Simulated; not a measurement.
# Simulated STM of Cr(110)-(2x1) missing row, part 4 of 4

Wanted: filled- and empty-state images of Cr(110)-(2x1) missing row.

Plane-wave DFT, PBE-D3(BJ), built-in PAW (the session's first sound run).

So far, work function, upper face (eV): step 2 (relaxation, PBE D3(BJ)) 3.67; step 3 (images and spectra, PBE D3(BJ)) 3.64; step 4 (another functional: hamiltonian.xc = "lda") 3.94; step 5 (another functional: hamiltonian.xc = "rpbe") 3.49.

## (7) The same run with other settings

Level of this step: plane-wave DFT, PBE-D3(BJ), built-in PAW; Tersoff-Hamann images.

Another changed input: it repeats the earlier run that gave the images with scf.occupations.method from fermi_dirac to gaussian, scf.occupations.width from 0.05 to 0.025, basis.ecutrho_ratio to 9 and kpoints.mp_grid.shift to [0.5, 0.5, 0.0]; its output block differs too.

The input, input.yaml:

```yaml
crystal:
  lattice:
    - [4.9883063258, 0.0, 0.0]
    - [0.8313843876, 2.3515101531, 0.0]
    - [0.0, 0.0, 23.1094025895]
  atoms:
    - { symbol: Cr, position: [0.0, 0.0, 0.3678156528] }
    - { symbol: Cr, position: [0.5, 0.0, 0.3678156528] }
    - { symbol: Cr, position: [0.25, 0.5, 0.4559385509] }
    - { symbol: Cr, position: [0.75, 0.5, 0.4559385509] }
    - { symbol: Cr, position: [-0.0011555577, -0.0174178089, 0.5424651115] }
    - { symbol: Cr, position: [0.5011555577, 0.0174178089, 0.5424651115] }
    - { symbol: Cr, position: [0.25, 0.5, 0.6145648791] }
kpoints:
  mp_grid: { grid: [14, 26, 1], shift: [0.5, 0.5, 0.0] }
hamiltonian:
  xc: pbe
  dispersion: d3bj
scf:
  occupations: { method: gaussian, width: 0.025 }
  convergence: { dr2_threshold: 1.0e-09 }
  n_extra_bands: 17
efield:
  axis: 3
  dipole_correction: true
  ramp_position: 0.97
  ramp_width: 0.06
output:
  band_densities: [{ e_range: [-0.7, 0] }, { e_range: [0, 0.7] }]
  write_potential: true
  write_density: true
  volumetric_format: npy
basis:
  ecutrho_ratio: 9
```

The run is started by

```
dft run input.yaml --threads 4 --pin off --max-ram 6144MiB --backend cpu --events-out ev --progress --plain --runs-dir out
```

Numbers of over 12 decimals in the logs are rounded to 6 here.

Log:

```text
[...]
Crystal: 7 atoms, lattice volume = 271.075 Å³
Basis set: ecut = 420 eV, 5275 PW (Γ)
Bands: 66, of which v1, the nominal top of the filled ones, is band 49 counted from 1 (48 counted from 0)
Symmetry: 2 space group operations
[...]
k-points: 182 of 364
[...]
SCF iter   1: F=—  HF=-23641.010534 eV  |F-HF|=—  |Δ(HF+E_count)|=         —  Δρ=1.85e-2  dr2=5.98e0  ethr=1.77e-3  p=0.078 e·Å  D=5.19e-2 V/Å  ΔV_dip=-1.20 eV  dr2_dipole=2.00e0  V_vac-E_F(+/−)=3.39/4.59 eV  ⟨swp⟩=8.3  Hψ=51675  notcnv=0  defer=92
[...]
SCF iter  13: F=-23640.927256 eV  HF=-23640.927256 eV  |F-HF|=1.56e-10  |Δ(HF+E_count)|=   1.38e-9  Δρ=3.09e-7  dr2=2.92e-10  ethr=1.02e-12  p=0.079 e·Å  D=5.27e-2 V/Å  ΔV_dip=-1.22 eV  dr2_dipole=6.18e-14  V_vac-E_F(+/−)=3.65/4.87 eV  ⟨swp⟩=9.9  Hψ=47771  notcnv=0
SCF 1 converged in 13 iterations: F = -23640.927256 eV  dr2 = 2.92e-10
[...]
SCF converged after 13 iterations
Free energy (F): -23640.927256 eV
[...]
Internal energy: -23640.924633 eV  (E = F + TS)
E sigma→0 (E₀):  -23640.925944 eV
Entropy (-TS):   -0.002623 eV (-0.375 meV/atom)
Fermi energy:    2.934899 eV
Dipole field:    D = 0.052747 V/Å  (p = 0.079018 e·Å, saw-weighted, corrected)
Work function:   Φ+ = 3.6467 eV   Φ− = 4.8656 eV
[...]
--- Band table (eV; the first three rows and the last of 182) ---
  k-point 0: bands = [... 45 lower, 2.0800, 2.2483, 2.8178, 3.0720, 3.4280, 3.6482, 3.8044, 3.9277, ... 13 higher]
  k-point 1: bands = [... 45 lower, 2.0968, 2.1950, 2.8081, 2.9400, 3.2567, 3.6115, 3.6569, 3.7901, ... 13 higher]
  k-point 2: bands = [... 45 lower, 2.1042, 2.1920, 2.6902, 2.8198, 3.0271, 3.3415, 3.5503, 3.6524, ... 13 higher]
  k-point 181: bands = [... 45 lower, 1.8868, 1.9319, 2.0788, 2.3122, 3.1694, 3.3649, 3.4482, 3.6162, ... 13 higher]
--- Band densities, each state counted as filled ---
  window                                       electrons  max residual (eV)  cut levels
  e_range: [-0.7, 0]                            5.340659             5.1e-6           0
  e_range: [0, 0.7]                             7.351648             5.0e-4           0
```

Wall time 2.1 min (4 threads of Arm Neoverse V1, shared host); peak memory 3.3 GiB; 8.1 min of CPU time.

This step gave:

```
energy at zero smearing        : -23640.9259 eV
work function, upper face      : 3.647 eV
work function, lower face      : 4.866 eV
dipole along the normal        : 0.07902 e·Å
decay constant at -0.7 V       : 1.069 Å⁻¹
decay constant at +0.7 V       : 0.9658 Å⁻¹
step between the vacuum levels : -1.219 eV
```

Tip height over the top atom over a1 and a2. Constant current at the density 8.266e-04 e/Å^3, sample bias -0.7 V.

Ten even steps from '0' (1.53 Å) to '9' (2.81 Å):
```
788999999999876543200012356
778999999999877643200012356
778999999999877643200012356
778999999999877653200002346
678899999999877653200002345
678899999998877653210002345
678899999998877653210002345
678899999998877653210002345
678899999998876643210012345
678899999998876543200012345
678899999998876543200012345
678899999988876543200012345
678899999988776543200012356
678899999988776543100012456
778899999988776543100012456
778899999988776543100012456
778899999988776542100013456
788899999988776542100013456
788999999988776542100013456
788999999998776542100013456
788999999998876542100013456
788999999998876542100013456
788999999998876542100013456
788999999998876543100012456
788999999998876543100012456
788999999998876543100012456
788999999998876543100012456
```
Columns: a1 from 0 to 0.963; rows upwards: a2 from 0 to 0.963.

Tip height over the top atom over a1 and a2. Constant current at the density 2.415e-03 e/Å^3, sample bias +0.7 V.

Values in Å, 12 rows by 16 columns, each cell a mean:
```
2.50 2.63 2.73 2.79 2.80 2.78 2.71 2.59 2.44 2.23 1.96 1.73 1.63 1.80 2.05 2.29
2.48 2.62 2.72 2.78 2.79 2.77 2.71 2.60 2.45 2.24 1.98 1.75 1.65 1.80 2.04 2.27
2.47 2.61 2.71 2.77 2.78 2.76 2.70 2.60 2.45 2.25 2.00 1.77 1.66 1.81 2.04 2.26
2.47 2.60 2.70 2.76 2.77 2.75 2.69 2.59 2.45 2.25 2.00 1.78 1.68 1.82 2.05 2.27
2.47 2.60 2.69 2.75 2.76 2.74 2.68 2.57 2.43 2.24 2.00 1.79 1.70 1.84 2.06 2.28
2.48 2.60 2.69 2.74 2.75 2.73 2.67 2.56 2.42 2.23 1.99 1.79 1.71 1.86 2.08 2.29
2.50 2.62 2.70 2.75 2.76 2.73 2.66 2.55 2.40 2.21 1.97 1.77 1.71 1.87 2.10 2.31
2.51 2.63 2.71 2.76 2.76 2.73 2.66 2.54 2.39 2.19 1.95 1.76 1.70 1.87 2.11 2.32
2.52 2.64 2.73 2.77 2.77 2.74 2.67 2.55 2.39 2.18 1.94 1.74 1.68 1.87 2.11 2.33
2.52 2.65 2.73 2.78 2.79 2.75 2.68 2.56 2.40 2.19 1.93 1.72 1.66 1.85 2.10 2.33
2.52 2.65 2.74 2.79 2.80 2.77 2.69 2.57 2.41 2.20 1.93 1.71 1.65 1.83 2.09 2.32
2.51 2.64 2.74 2.79 2.80 2.77 2.70 2.58 2.43 2.21 1.95 1.72 1.64 1.82 2.07 2.30
```
Columns: a1 from 0 to 0.963; rows upwards: a2 from 0 to 0.963.

```csv
quantity,this run,earlier run,difference
"work function, upper face (eV)",3.647,3.644,0.0029
"work function, lower face (eV)",4.866,4.876,-0.010
dipole along the normal (e·Å),0.07902,0.07986,-8.5e-4
decay constant at -0.7 V (Å⁻¹),1.069,1.064,0.0046
"corrugation at -0.7 V, setpoint from 2.5 Å (Å)",1.279,1.264,0.015
decay constant at +0.7 V (Å⁻¹),0.9658,0.9652,5.3e-4
"corrugation at +0.7 V, setpoint from 2.5 Å (Å)",1.186,1.213,-0.026
```

What moves beyond 0.01 in its unit (for the dipole 0.5 % and 5e-5 e·Å, for corrugations under 0.1 Å a tenth of their size): corrugation at +0.7 V, setpoint from 2.5 Å (-0.0262 Å), dipole along the normal (-0.000845 e·Å), corrugation at -0.7 V, setpoint from 2.5 Å (+0.0149 Å) and work function, lower face (-0.0101 eV).

## (8) Results

* work function: 3.64 eV
* filled states, sample bias -0.2 V, setpoint the mean density at 2.5 Å: corrugation 1.1 Å, highest 1.2 Å off the nearest upper atom (Cr)
* filled states, sample bias -0.2 V, setpoint the mean density at 4 Å: corrugation 0.39 Å, highest 1.2 Å off the nearest upper atom (Cr)
* filled states, sample bias -0.7 V, setpoint the mean density at 2.5 Å: corrugation 1.3 Å, highest 1.2 Å off the nearest upper atom (Cr)
* filled states, sample bias -0.7 V, setpoint the mean density at 4 Å: corrugation 0.45 Å, highest 1.2 Å off the nearest upper atom (Cr)
* filled states, sample bias -1.5 V, setpoint the mean density at 2.5 Å: corrugation 0.99 Å, highest 1.2 Å off the nearest upper atom (Cr)
* filled states, sample bias -1.5 V, setpoint the mean density at 4 Å: corrugation 0.40 Å, highest 1.2 Å off the nearest upper atom (Cr)
* empty states, sample bias +0.2 V, setpoint the mean density at 2.5 Å: corrugation 1.0 Å, highest 1.2 Å off the nearest upper atom (Cr)
* empty states, sample bias +0.2 V, setpoint the mean density at 4 Å: corrugation 0.36 Å, highest 1.2 Å off the nearest upper atom (Cr)
* empty states, sample bias +0.7 V, setpoint the mean density at 2.5 Å: corrugation 1.2 Å, highest 1.2 Å off the nearest upper atom (Cr)
* empty states, sample bias +0.7 V, setpoint the mean density at 4 Å: corrugation 0.47 Å, highest 1.2 Å off the nearest upper atom (Cr)
* empty states, sample bias +1.5 V, setpoint the mean density at 4 Å: corrugation 0.48 Å, highest 1.2 Å off the nearest upper atom (Cr)

**Reading.** The bright spots lie over a site between the upper atoms in the filled states and over a site between the upper atoms in the empty states, with corrugations from 0.36 to 1.3 Å. Between 3 and 5 Å the density falls as exp(−2κz) with κ from 0.88 to 1.08 Å⁻¹, so the current drops by a factor of 5.8 to 8.7 per ångström. The Tersoff-Hamann model takes an s-wave tip and leaves out forces between tip and sample. Images nearer than 3 Å are at the edge of what it can describe. The in-plane cell was held at the value typed in, not relaxed. The main runs have no spin polarisation; a magnetic state could lie lower and would change these results.

[Logs are printed without paths, hosts, clocks, repeated set-up lines and the standing remarks that a program may print on its own settings, such as how far it seeks lower states.]

[Hosts, paths, dates, database ids (printed as entryN), source tags and the programs' standing remarks are cut or masked in the printed files.]
